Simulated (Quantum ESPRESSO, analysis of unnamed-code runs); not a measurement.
Computed results, one entry a study.

**Li2O (Fm-3m):In_Li, the line between charges +1/0 (Quantum ESPRESSO)**

The cell holds 96 atoms: 63 Li, 1 In and 32 O. Cell: a = 8.995 Å, b = 8.995 Å, c = 8.995 Å, α = 90.0°, β = 90.0°, γ = 90.0°. It derives from Li2O. Nearest the centre at fractional (0.375, 0.375, 0.375): In4 at 0.01 Å, O58 at 2.24 Å, O35 at 2.24 Å, O24 at 2.25 Å, O93 at 2.26 Å, Li8 at 2.41 Å, Li6 at 2.41 Å, Li31 at 2.41 Å.

* method: Quantum ESPRESSO plane-wave DFT, LDA, GBRV 1.5 LDA potentials; relaxation of all atoms of a defect supercell at fixed charge in a uniform background (and 2 further levels or steps)
* program: Quantum ESPRESSO 7.5 and analysis of the unnamed code runs 0.2.0
* settings of one run: cutoff 612.256 eV, 205 bands, valence In: 13.0, O: 6.0, Li: 3.0 e, potential kinds In: us, O: us, Li: us, LDA form PZ81
* cost: 12 runs, 34 min in all on 4 MPI ranks of Intel Xeon Platinum 8488C (Sapphire Rapids), shared host (the runs of this entry)
* notes: These are differences at fixed charge from uncorrected cell energies; ions beyond the cell can’t answer, so in an ionic host they are too small. No level is placed here, since that needs the host’s edges and a correction. Limits: one start from small random displacements, which can miss a deeper distorted minimum; one cell of 96 atoms at the zone centre, images 9.0 Å apart; that one point can miss the host’s band edges, so a level near an edge may be bound by the sampling alone; LDA makes the gap too small and tends to spread out bound carriers.
* ΔQ: 1.22 amu½ Å
* relaxation energy of charge plus 1: 0.58 eV
* relaxation energy of charge 0: 0.54 eV
* Huang–Rhys factor of charge 0: 9.9

The change of charge moves the atoms by ΔQ = 1.22 amu½ Å, and the cell's lattice takes up 0.58 eV (charge +1) and 0.54 eV (charge 0). From the minimum of charge 0 to that of charge +1 the largest moves are 0.11 to 0.14 Å, by 4 O atoms, 2.2 to 2.3 Å from the defect's centre.

[Hosts, paths, dates, database ids (printed as entryN), source tags and the programs' standing remarks are cut or masked in the printed files.]
